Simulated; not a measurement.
# Rh wire along [100], 4 atoms a period: bands by functional and under strain, part 2 of 3

Wanted: the relaxed geometry and the bands of the Rh wire along [100], 4 atoms a period.

DFT PBE, plane waves, PAW; relaxation of a wire's period (the session's first sound run).

So far. Step 2 (The relaxed wire): The cell's length comes to 2.563 Å with no moment. That is -33 % against the start, more than a small adjustment. 4 contacts a cell pass between under 1.1 and over 1.27 times the sum of covalent radii, so the wire has rearranged from the shape that names it.

## (3) The wire at its relaxed period

This step: DFT PBE, plane waves, PAW; channels and complex bands of a perfect wire.

At the relaxed period the Bloch states of the perfect wire are found at each energy: those that move forward count the open channels, and those that decay describe how a disturbance dies away inside the wire itself. An energy step of 0.035 eV is under the 0.039 eV that the program asks for its thermal average at 300 K.

File input.yaml:

```yaml
crystal:
  lattice:
    - [8.715, 0.0, 0.0]
    - [0.0, 8.715, 0.0]
    - [0.0, 0.0, 2.5631556537]
  atoms:
    - { symbol: Rh, position: [0.371384246, 0.371384246, 0.0] }
    - { symbol: Rh, position: [0.628615754, 0.628615754, 0.0] }
    - { symbol: Rh, position: [0.371384246, 0.628615754, 0.5] }
    - { symbol: Rh, position: [0.628615754, 0.371384246, 0.5] }
kpoints:
  mp_grid: { grid: [1, 1, 32] }
  band_path: { path: ["Γ", Z], npoints: 50 }
scf:
  occupations: { method: fermi_dirac, width: 0.05 }
hamiltonian:
  xc: pbe
output:
  transmission:
    e_range: [-2, 2]
    de: 0.035
    kmesh: [1, 1]
    reduced_basis: true
    leads: [[0, 0]]
  dos: { e_range: [-5, 4] }
  write_potential: true
  write_density: true
  volumetric_format: npy
  elf: true
```

The run is started by

```bash
$ dft run input.yaml --threads 8 --pin off --max-ram 16384MiB --backend cpu --events-out ev --progress --plain --runs-dir out
```

Numbers of over 12 decimals in the logs are rounded to 6 here.

The program printed:

```text
[...]
Crystal: 4 atoms, lattice volume = 194.675 Å³
Basis set: ecut = 420 eV, 3833 PW (Γ)
Bands: 41, of which v1, the nominal top of the filled ones, is band 34 counted from 1 (33 counted from 0)
Symmetry: 16 space group operations
[...]
k-points: 17 of 32
[...]
SCF iter   1: F=—  HF=-25604.797989 eV  |F-HF|=—  |Δ(HF+E_count)|=         —  Δρ=1.02e-2  dr2=1.02e-1  ethr=1.77e-3  ⟨swp⟩=6.6  Hψ=2624  notcnv=0
[...]
SCF iter   8: F=-25604.794669 eV  HF=-25604.794669 eV  |F-HF|=5.03e-8  |Δ(HF+E_count)|=   6.82e-7  Δρ=4.84e-6  dr2=2.54e-8  ethr=1.47e-10  ⟨swp⟩=6.4  Hψ=2071  notcnv=0
SCF 1 converged in 8 iterations: F = -25604.794669 eV  dr2 = 2.54e-8
[...]
NSCF: frozen V_eff on 51 k-points
transmission: 4 of 24 steps passed
transmission: 8 of 24 steps passed
[...]
transmission: 24 of 24 steps passed
WARN: The output density's exchange-correlation potential varies sharply where the density is thin. Do not read a vacuum level from v_tot or v_xc, or from such a field of the output density. On a cell that repeats whose density bears no net charge and no dipole along the vacuum's axis use v_es (v_loc + v_h of the components); under efield.dipole_correction with no amplitude use v_es + v_field, which holds any externa [...]
SCF converged after 8 iterations
Free energy (F): -25604.794669 eV
[...]
Internal energy: -25604.697927 eV  (E = F + TS)
E sigma→0 (E₀):  -25604.746298 eV
Entropy (-TS):   -0.096741 eV (-24.185 meV/atom)
Fermi energy:    3.019869 eV
[...]
--- Band table (eV; the first three rows and the last of 17) ---
  k-point 0: bands = [... 30 lower, 2.0554, 2.6708, 2.7647, 2.9878, 2.9878, 3.6972, 3.6972, 3.9787, ... 3 higher]
  k-point 1: bands = [... 30 lower, 2.0256, 2.6960, 2.8036, 3.0436, 3.0436, 3.6637, 3.6637, 3.8084, ... 3 higher]
  k-point 2: bands = [... 30 lower, 1.9660, 2.7566, 2.8993, 3.1850, 3.1850, 3.4817, 3.5723, 3.5723, ... 3 higher]
  k-point 16: bands = [... 30 lower, 2.7650, 2.7650, 2.8485, 2.8485, 3.8511, 3.8511, 7.2877, 7.2877, ... 3 higher]
--- Transmission ---
  basis      : 673 plane waves across, 4 finite elements along
  points     : 1, standing for a mesh of 1 x 1
  filling    : by the input's occupations and mesh, since the crystals that have channels conduct as metals do. If one of these is a semiconductor, that mesh has misplaced its level
  energies   : 115 from -2.000000 to 1.990000 eV about the Fermi level, 0.035000 eV apart; the leads are filled to 0.000000 eV, and channels, transmission and decay are at -0.005000 eV
  crystal 0  : Rh4, at the sites [0, 0], period 2.5632 Å: whole cells are its period
    offset         : up to 0.0000 Å between an atom of the period and one for which it stands
    filled         : 9.4 meV over the level at which it is neutral
    channels       : 1.100000e1 a spin
    conductance    : 1.0810e15 S/m² at 300 K; may be off by some 0.0 % by where its bands' edges are placed, 1.1 % from the distance to neutral
```

Wall time 83 s (8 threads of Arm Neoverse V1, shared host); peak memory 2.2 GiB.

Reading the cycles: dr2 is the Hartree energy of the density residual (eV), the measure of convergence; HF is the Harris–Foulkes estimate of the energy, which meets the free energy F at convergence.

Numbers from this step:

| Quantity | Value |
| --- | --- |
| energy at zero smearing | -25604.7463 eV |
| channels at the energy nearest the Fermi level, one spin | 11 |
| conductance of the lead as this run defines it | 10.60 G₀ |
| band gap | 0 eV |

Table of open channels of the lead, one spin by energy, zero at the Fermi level:

```csv
energy (eV),"open channels of the lead, one spin"
-2.00,9
-1.90,9
-1.79,9
-1.69,9
-1.58,7
-1.48,7
-1.37,6
-1.23,5
-1.12,5
-1.02,9
-0.92,7
-0.81,7
-0.70,7
-0.60,7
-0.49,7
-0.39,7
-0.28,8
-0.18,7
-0.07,9
-0.01,11
0.07,11
0.17,11
0.28,11
0.38,7
0.48,9
0.59,9
0.69,7
0.80,7
0.91,5
1.01,3
1.11,3
1.22,3
1.36,3
1.47,3
1.57,4
1.68,4
1.78,5
1.89,5
1.99,5
```

The slowest values at each energy, most degenerate partners merged, listed up to 1.5 1/Å. The Im kz of the slowest decaying states by energy, zero at the Fermi level:

```
energy (eV)  decay 1 (Å⁻¹)  decay 2 (Å⁻¹)  decay 3 (Å⁻¹)  decay 4 (Å⁻¹)
     -2.000          0.374          0.393          0.408          0.771
     -1.790          0.355          0.377          0.436          0.658
     -1.615          0.102          0.331          0.361          0.449
     -1.405         0.0426          0.289          0.290          0.334
     -1.195          0.116          0.146          0.171          0.226
     -0.985         0.0415          0.112          0.160          0.183
     -0.810          0.101          0.134          0.174          0.191
     -0.600         0.0939         0.0997          0.162          0.168
     -0.390         0.0901          0.125          0.155          0.244
     -0.215         0.0794          0.123          0.155          0.408
     -0.005          0.190          0.216          0.531          0.987
      0.205          0.285          0.362          0.617          0.970
      0.415         0.0245          0.102          0.334          0.475
      0.590          0.298          0.367          0.558          0.675
      0.800          0.139          0.401          0.422          0.656
      1.010         0.0269         0.0433          0.161          0.217
      1.185         0.0557         0.0787          0.225          0.257
      1.395         0.0530         0.0854          0.283          0.290
      1.605         0.0640          0.315          0.331          0.485
      1.815          0.333          0.373          0.425          0.510
```

The electronic bands at the labelled points (eV, zero at the Fermi level):

```csv
point,band 31,band 32,band 33,band 34,band 35,band 36,band 37,band 38
Γ,-0.96,-0.35,-0.26,-0.03,-0.03,0.68,0.68,0.96
halfway,-0.91,-0.90,-0.52,-0.12,-0.12,-0.12,0.38,1.68
Z,-0.25,-0.25,-0.17,-0.17,0.83,0.83,4.27,4.27
```

Valence density in the ca plane at fractional y = 0.371, with atoms of Rh within 0.2 Å of it. It is the smooth field of the valence electrons, not physical close to the nuclei.

Values in e/Å³, 24 rows by 13 columns, each cell a mean:
```
 0  0  0  0  0  0  0  0  0  0  0  0  0
 0  0  0  0  0  0  0  0  0  0  0  0  0
 0  0  0  0  0  0  0  0  0  0  0  0  0
 0  0  0  0  0  0  0  0  0  0  0  0  0
 0  0  0  0  0  0  0  0  0  0  0  0  0
 0  0  0  0  0  0  0  0  0  0  0  0  0
 0  0  0  1  1  2  2  2  2  1  1  0  0
 0  0  1  2  4  7  9  9  7  4  2  1  0
 0  1  1  3  7 10 14 14 10  7  3  1  1
 0  0  1  2  5  8 10 10  8  5  2  1  0
 0  0  1  1  2  3  4  4  3  2  1  1  0
 0  0  0  0  1  1  1  1  1  1  0  0  0
 2  2  1  1  0  0  0  0  0  0  1  1  2
 7  7  5  2  1  1  0  0  1  1  2  5  7
14 12  8  5  2  1  0  0  1  2  5  8 12
12 10  7  4  2  1  0  0  1  2  4  7 10
 5  4  3  2  1  0  0  0  0  1  2  3  4
 1  1  1  0  0  0  0  0  0  0  0  1  1
 0  0  0  0  0  0  0  0  0  0  0  0  0
 0  0  0  0  0  0  0  0  0  0  0  0  0
 0  0  0  0  0  0  0  0  0  0  0  0  0
 0  0  0  0  0  0  0  0  0  0  0  0  0
 0  0  0  0  0  0  0  0  0  0  0  0  0
 0  0  0  0  0  0  0  0  0  0  0  0  0
```
Columns run along c (2.6 Å), rows up along a (8.7 Å). Atoms in or near the plane, at fractional coordinates: Rh at (0.00, 0.37), Rh at (0.50, 0.63).

ELF in the ca plane at fractional y = 0.371, with atoms of Rh within 0.2 Å of it. It is the smooth field of the valence electrons, not physical close to the nuclei.

Ten even steps from '0' (0.00) to '9' (0.78), each cell a mean:
```
0000000000000
0000000000000
0000000000000
1110000000011
2211111111112
3322112211223
4323456654323
3335789987533
3347999999743
3236899998632
3323567765323
3333333333333
5443333333344
8876323323678
9998533335899
9997533335799
8765333333567
3322233332223
1111123321111
0001111111100
0000001100000
0000000000000
0000000000000
0000000000000
```
Columns run along c (2.6 Å), rows up along a (8.7 Å). Atoms in or near the plane, at fractional coordinates: Rh at (0.00, 0.37), Rh at (0.50, 0.63).

Electrostatic potential energy in the ca plane at fractional y = 0.371, with atoms of Rh within 0.2 Å of it. With pseudopotentials it is smooth inside the atoms' cores, unlike the true potential.

Ten even steps from '_' (-85 eV) to '@' (8 eV), each cell a mean:
```
@@@@@@@@@@@@@@@@@@@@@@@@@@
@@@@@@@@@@@@@@@@@@@@@@@@@@
@@@@@@@@@@@@@@@@@@@@@@@@@@
@@@@@@@@@@@@@@@@@@@@@@@@@@
@@@@@@@@@@@@@@@@@@@@@@@@@@
@@@@@@@@@@@@@@@@@@@@@@@@@@
@@@@@@%%##**++++**##%%@@@@
@@@@%%**--........--**%%@@
@@%%##==..________..==##%%
@@@@##++::..____..::++##@@
@@@@%%%%**++====++**%%%%@@
@@@@@@@@@@%%%%%%%%@@@@@@@@
****##%%@@@@@@@@@@@@%%##**
..::--++##%%@@@@%%##++--::
______--**%%@@@@%%**--____
____..--**%%@@@@%%**--..__
----==**%%@@@@@@@@%%**==--
##%%%%@@@@@@@@@@@@@@@@%%%%
@@@@@@@@@@@@@@@@@@@@@@@@@@
@@@@@@@@@@@@@@@@@@@@@@@@@@
@@@@@@@@@@@@@@@@@@@@@@@@@@
@@@@@@@@@@@@@@@@@@@@@@@@@@
@@@@@@@@@@@@@@@@@@@@@@@@@@
@@@@@@@@@@@@@@@@@@@@@@@@@@
```
Columns run along c (2.6 Å; values clipped at the 3rd and 97th percentile), rows up along a (8.7 Å). Atoms in or near the plane, at fractional coordinates: Rh at (0.00, 0.37), Rh at (0.50, 0.63).

By hand: the program gives 1.0810 × 10^15 S/m² over the cell's cross-section of 75.95 Å² = 7.595 × 10^-19 m², so one cell conducts 8.210 × 10^-4 S. Divided by G0 = 2e²/h = 7.748 × 10^-5 S this is 10.6 G0, a resistance of 1.22 kΩ.

At the computed energy nearest the Fermi level there are 11 channels a spin, and the thermal average gives 10.6 G₀.

## (4) Another level of theory, level LDA, cutoff 420 eV

This step: DFT LDA, plane waves, PAW; bands of a perfect wire at the PBE geometry.

The atoms stay at the PBE geometry and the functional changes. At fixed atoms LDA and the gradient-corrected functionals usually give like bands; this run checks that. Against the first PBE run of this kind, the mesh along the wire has 24 points against 32.

input.yaml, the sections that differ from step 3:

```yaml
kpoints:
  mp_grid: { grid: [1, 1, 24] }
  band_path: { path: ["Γ", Z], npoints: 50 }
hamiltonian:
  xc: lda
# crystal, scf: as in step 3
# output: removed
```

The program printed:

```text
[...]
Crystal: 4 atoms, lattice volume = 194.675 Å³
Basis set: ecut = 420 eV, 3833 PW (Γ)
Bands: 41, of which v1, the nominal top of the filled ones, is band 34 counted from 1 (33 counted from 0)
Symmetry: 16 space group operations
[...]
k-points: 13 of 24
[...]
SCF iter   1: F=—  HF=-25106.082657 eV  |F-HF|=—  |Δ(HF+E_count)|=         —  Δρ=1.05e-2  dr2=1.18e-1  ethr=1.77e-3  ⟨swp⟩=6.8  Hψ=2024  notcnv=0
[...]
SCF iter   8: F=-25106.075143 eV  HF=-25106.075143 eV  |F-HF|=2.27e-8  |Δ(HF+E_count)|=   7.12e-9  Δρ=7.17e-6  dr2=6.40e-8  ethr=1.47e-10  ⟨swp⟩=6.1  Hψ=1527  notcnv=0
SCF 1 converged in 8 iterations: F = -25106.075143 eV  dr2 = 6.40e-8
[...]
SCF converged after 8 iterations
Free energy (F): -25106.075143 eV
[...]
Internal energy: -25105.975007 eV  (E = F + TS)
E sigma→0 (E₀):  -25106.025075 eV
Entropy (-TS):   -0.100137 eV (-25.034 meV/atom)
Fermi energy:    2.646676 eV
[...]
--- Band table (eV; the first three rows and the last of 13) ---
  k-point 0: bands = [... 30 lower, 1.6709, 2.3263, 2.3746, 2.5928, 2.5928, 3.3274, 3.3274, 3.6123, ... 3 higher]
  k-point 1: bands = [... 30 lower, 1.6265, 2.3691, 2.4418, 2.6874, 2.6874, 3.2683, 3.2683, 3.3272, ... 3 higher]
  k-point 2: bands = [... 30 lower, 1.5630, 2.4591, 2.5886, 2.8770, 2.9032, 2.9032, 3.0421, 3.1235, ... 3 higher]
  k-point 12: bands = [... 30 lower, 2.3865, 2.3865, 2.4618, 2.4618, 3.4754, 3.4754, 6.8788, 6.8788, ... 3 higher]
```

Elapsed: 2.6 s, on 8 threads; peak memory 0.63 GiB.

This step gave:

* energy at zero smearing: -25106.0251 eV

Electronic bands along the path, in eV, zero at the Fermi level:

```csv
point,band 31,band 32,band 33,band 34,band 35,band 36,band 37,band 38
Γ,-0.98,-0.32,-0.27,-0.05,-0.05,0.68,0.68,0.97
halfway,-0.89,-0.89,-0.52,-0.12,-0.12,-0.09,0.37,1.64
Z,-0.26,-0.26,-0.18,-0.18,0.83,0.83,4.23,4.23
```

Bands cross the Fermi level, as under PBE at the relaxed period.

## (5) Another level of theory, level PBEsol, cutoff 420 eV

This step: DFT PBEsol, plane waves, PAW; bands of a perfect wire at the PBE geometry.

The atoms stay at the PBE geometry and the functional changes. At fixed atoms LDA and the gradient-corrected functionals usually give like bands; this run checks that. Against the first PBE run of this kind, the mesh along the wire has 24 points against 32.

Changes to input.yaml since step 4:

```diff
@@ -16,2 +16,2 @@
 hamiltonian:
-  xc: lda
+  xc: pbesol
```

The program printed:

```text
[...]
Crystal: 4 atoms, lattice volume = 194.675 Å³
Basis set: ecut = 420 eV, 3833 PW (Γ)
Bands: 41, of which v1, the nominal top of the filled ones, is band 34 counted from 1 (33 counted from 0)
Symmetry: 16 space group operations
[...]
k-points: 13 of 24
[...]
--- Band table (eV; the first three rows and the last of 13) ---
  k-point 0: bands = [... 30 lower, 1.9323, 2.5714, 2.6393, 2.8639, 2.8639, 3.5835, 3.5835, 3.8661, ... 3 higher]
  k-point 1: bands = [... 30 lower, 1.8858, 2.6142, 2.7065, 2.9591, 2.9591, 3.5244, 3.5244, 3.5872, ... 3 higher]
  k-point 2: bands = [... 30 lower, 1.8180, 2.7040, 2.8534, 3.1366, 3.1755, 3.1755, 3.3002, 3.3803, ... 3 higher]
  k-point 12: bands = [... 30 lower, 2.6386, 2.6386, 2.7250, 2.7250, 3.7373, 3.7373, 7.1292, 7.1292, ... 3 higher]
[key lines of the parts left out:]
SCF converged after 8 iterations
Free energy (F): -25347.084603 eV
Fermi energy:    2.905623 eV
```

The job ended after 2.6 s (8 threads; peak memory 0.64 GiB; 19 s of CPU time).

Bands cross the Fermi level, as under PBE at the relaxed period.

## (6) Another level of theory, level r2SCAN, cutoff 500 eV

This step: DFT r2SCAN, plane waves, PAW; bands of a perfect wire at the PBE geometry.

The atoms stay at the PBE geometry and the functional changes. r2SCAN also reads the kinetic-energy density; it often gives larger moments and wider gaps than PBE, at a higher cost. Against the first PBE run of this kind, the cutoff is 500 eV against 420 and the mesh along the wire has 24 points against 32.

Changes to input.yaml since step 5:

```diff
@@ -16,2 +16,2 @@
 hamiltonian:
-  xc: pbesol
+  xc: r2scan
```

The program printed:

```text
[...]
Crystal: 4 atoms, lattice volume = 194.675 Å³
Basis set: ecut = 500 eV, 4977 PW (Γ), exchange–correlation on 256×256×80 points (64 copies of the dense FFT grid, shifted against one another)
Bands: 41, of which v1, the nominal top of the filled ones, is band 34 counted from 1 (33 counted from 0)
Symmetry: 16 space group operations
[...]
k-points: 13 of 24
[...]
--- Band table (eV; the first three rows and the last of 13) ---
  k-point 0: bands = [... 30 lower, 1.9744, 2.5229, 2.7730, 2.9965, 2.9965, 3.6764, 3.6764, 3.9556, ... 3 higher]
  k-point 1: bands = [... 30 lower, 1.9129, 2.5683, 2.8398, 3.0987, 3.0987, 3.6163, 3.6163, 3.6978, ... 3 higher]
  k-point 2: bands = [... 30 lower, 1.8135, 2.6607, 2.9879, 3.2414, 3.3248, 3.3248, 3.3745, 3.4750, ... 3 higher]
  k-point 12: bands = [... 30 lower, 2.6950, 2.6950, 2.8461, 2.8461, 3.8427, 3.8427, 7.4599, 7.4599, ... 3 higher]
[key lines of the parts left out:]
SCF converged after 8 iterations
Free energy (F): -25653.747578 eV
Fermi energy:    2.996479 eV
```

Wall time 4.7 s (8 threads); peak memory 1 GiB; 35 s of CPU time.

Electronic bands along the path, in eV, zero at the Fermi level:

```
  point  band 31  band 32  band 33  band 34  band 35  band 36  band 37  band 38
      Γ    -1.02    -0.47    -0.22     0.00     0.00     0.68     0.68     0.96
halfway    -1.03    -0.92    -0.55    -0.25    -0.14    -0.14     0.43     1.81
      Z    -0.30    -0.30    -0.15    -0.15     0.85     0.85     4.46     4.46
```

Bands cross the Fermi level, as under PBE at the relaxed period.

## (7) With spin-orbit coupling

This step: DFT PBE, plane waves, fully relativistic PAW; bands of a perfect wire with spin-orbit coupling.

Spin-orbit coupling mixes the spins and splits bands that cross or touch without it, so it can open or close channels. Fully relativistic datasets take the place of the scalar ones. Against the first PBE run of this kind, the mesh along the wire has 20 points against 32.

Changes to input.yaml since step 6:

```diff
@@ -11,3 +11,3 @@
 kpoints:
-  mp_grid: { grid: [1, 1, 24] }
+  mp_grid: { grid: [1, 1, 20] }
   band_path: { path: ["Γ", Z], npoints: 50 }
@@ -16,2 +16,6 @@
 hamiltonian:
-  xc: r2scan
+  xc: pbe
+  pseudopotentials: { kind: paw_fr }
+magnetization:
+  noncollinear: true
+  spin_orbit: true
```

The program printed:

```text
[...]
non-collinear run that drives no moment, with spin-orbit: no starting moment large enough to seed its density (crystal.atoms[].spin), no starting occupations that ask for one, no magnetisation constraint and no magnetic field, so the semilocal B_xc is pinned to zero
Crystal: 4 atoms, lattice volume = 194.675 Å³
Basis set: ecut = 420 eV, 3833 PW (Γ)
Bands: 82, of which v1, the nominal top of the filled ones, is band 68 counted from 1 (67 counted from 0)
Symmetry: 16 space group operations + 16 with time reversal
[...]
k-points: 11 of 20
Projection manifold: j_resolved (fully-relativistic pseudo-atomic orbitals)
[...]
SCF iter   1: F=—  HF=-25613.706035 eV  |F-HF|=—  |Δ(HF+E_count)|=         —  Δρ=5.01e-2  dr2=6.58e0  dr2_m=0.00e0 (ungated)  ethr=3.10e-3  |M|=0.00e0 ∫|m|=0.00e0 μB  |m|>n=0.0e0 m-floor=0.0e0 τ_xc=0.0e0  β_m=1.00  ⟨swp⟩=9.8  Hψ=2498  notcnv=0  defer=8
[...]
spin=Noncollinear: LDOS preconditioning applied to the charge; magnetization (m_x, m_y, m_z) channels mix plain (no charge-response kernel on spin).
SCF iter   2: F=—  HF=-25616.064084 eV  |F-HF|=—  |Δ(HF+E_count)|=    2.36e0  Δρ=5.90e-2  dr2=1.66e1  dr2_m=0.00e0 (ungated)  ethr=3.10e-3  |M|=0.00e0 ∫|m|=0.00e0 μB  |m|>n=0.0e0 m-floor=0.0e0 τ_xc=0.0e0  β_m=0.63  ⟨swp⟩=3.8  Hψ=1257  notcnv=0  defer=20  recentre
[...]
SCF iter   9: F=-25612.050810 eV  HF=-25612.050810 eV  |F-HF|=3.90e-8  |Δ(HF+E_count)|=   1.44e-6  Δρ=6.32e-6  dr2=3.01e-8  dr2_m=0.00e0 (ungated)  ethr=1.47e-10  |M|=0.00e0 ∫|m|=0.00e0 μB  |m|>n=0.0e0 m-floor=0.0e0 τ_xc=0.0e0  ⟨swp⟩=8.9  Hψ=1505  notcnv=0
SCF 1 converged in 9 iterations: F = -25612.050810 eV  dr2 = 3.01e-8
[...]
SCF converged after 9 iterations
Magnetization: |M| = 0.0000 μB,  M = (+0.0000, +0.0000, +0.0000) μB
Absolute magnetization: 0.0000 μB (∫|m|)
  site 0: m = (+0.0000, +0.0000, +0.0000) μB, |m| = 0.0000 μB  (R = 1.06 Å)
  site 1: m = (+0.0000, +0.0000, +0.0000) μB, |m| = 0.0000 μB  (R = 1.06 Å)
  site 2: m = (+0.0000, +0.0000, +0.0000) μB, |m| = 0.0000 μB  (R = 1.06 Å)
  site 3: m = (+0.0000, +0.0000, +0.0000) μB, |m| = 0.0000 μB  (R = 1.06 Å)
Free energy (F): -25612.050810 eV
[...]
Internal energy: -25611.954231 eV  (E = F + TS)
E sigma→0 (E₀):  -25612.002521 eV
Entropy (-TS):   -0.096578 eV (-24.145 meV/atom)
Fermi energy:    3.009088 eV
[...]
--- Band table (eV; the first three rows and the last of 11) ---
  k-point 0: bands = [... 64 lower, 2.7343, 2.7343, 2.8865, 2.8865, 3.0616, 3.0616, 3.5917, 3.5917, ... 10 higher]
  k-point 1: bands = [... 64 lower, 2.8258, 2.8258, 3.0230, 3.0230, 3.1870, 3.1870, 3.5201, 3.5201, ... 10 higher]
  k-point 2: bands = [... 64 lower, 3.0047, 3.0047, 3.0725, 3.0725, 3.2125, 3.2125, 3.2851, 3.2851, ... 10 higher]
  k-point 10: bands = [... 64 lower, 2.8551, 2.8551, 2.8551, 2.8551, 3.8491, 3.8491, 3.8491, 3.8491, ... 10 higher]
```

It took 31 s on 8 threads; peak memory 2 GiB; 4.1 min of CPU time.

Numbers from this step:

* energy at zero smearing: -25612.0025 eV

The electronic bands at the labelled points (eV, zero at the Fermi level):

| point | band 65 | band 66 | band 67 | band 68 | band 69 | band 70 | band 71 | band 72 |
| --- | --- | --- | --- | --- | --- | --- | --- | --- |
| Γ | -0.27 | -0.27 | -0.12 | -0.12 | 0.05 | 0.05 | 0.58 | 0.58 |
| halfway | -0.49 | -0.49 | -0.12 | -0.12 | -0.12 | -0.12 | -0.09 | -0.09 |
| Z | -0.15 | -0.15 | -0.15 | -0.15 | 0.84 | 0.84 | 0.84 | 0.84 |

Bands cross the Fermi level, as under PBE at the relaxed period, with no moment.

(Continued in part 3 of 3.)

[Logs are printed without paths, hosts, clocks, repeated set-up lines and the standing remarks that a program may print on its own settings, such as how far it seeks lower states.]

[Hosts, paths, dates, database ids (printed as entryN), source tags and the programs' standing remarks are cut or masked in the printed files.]
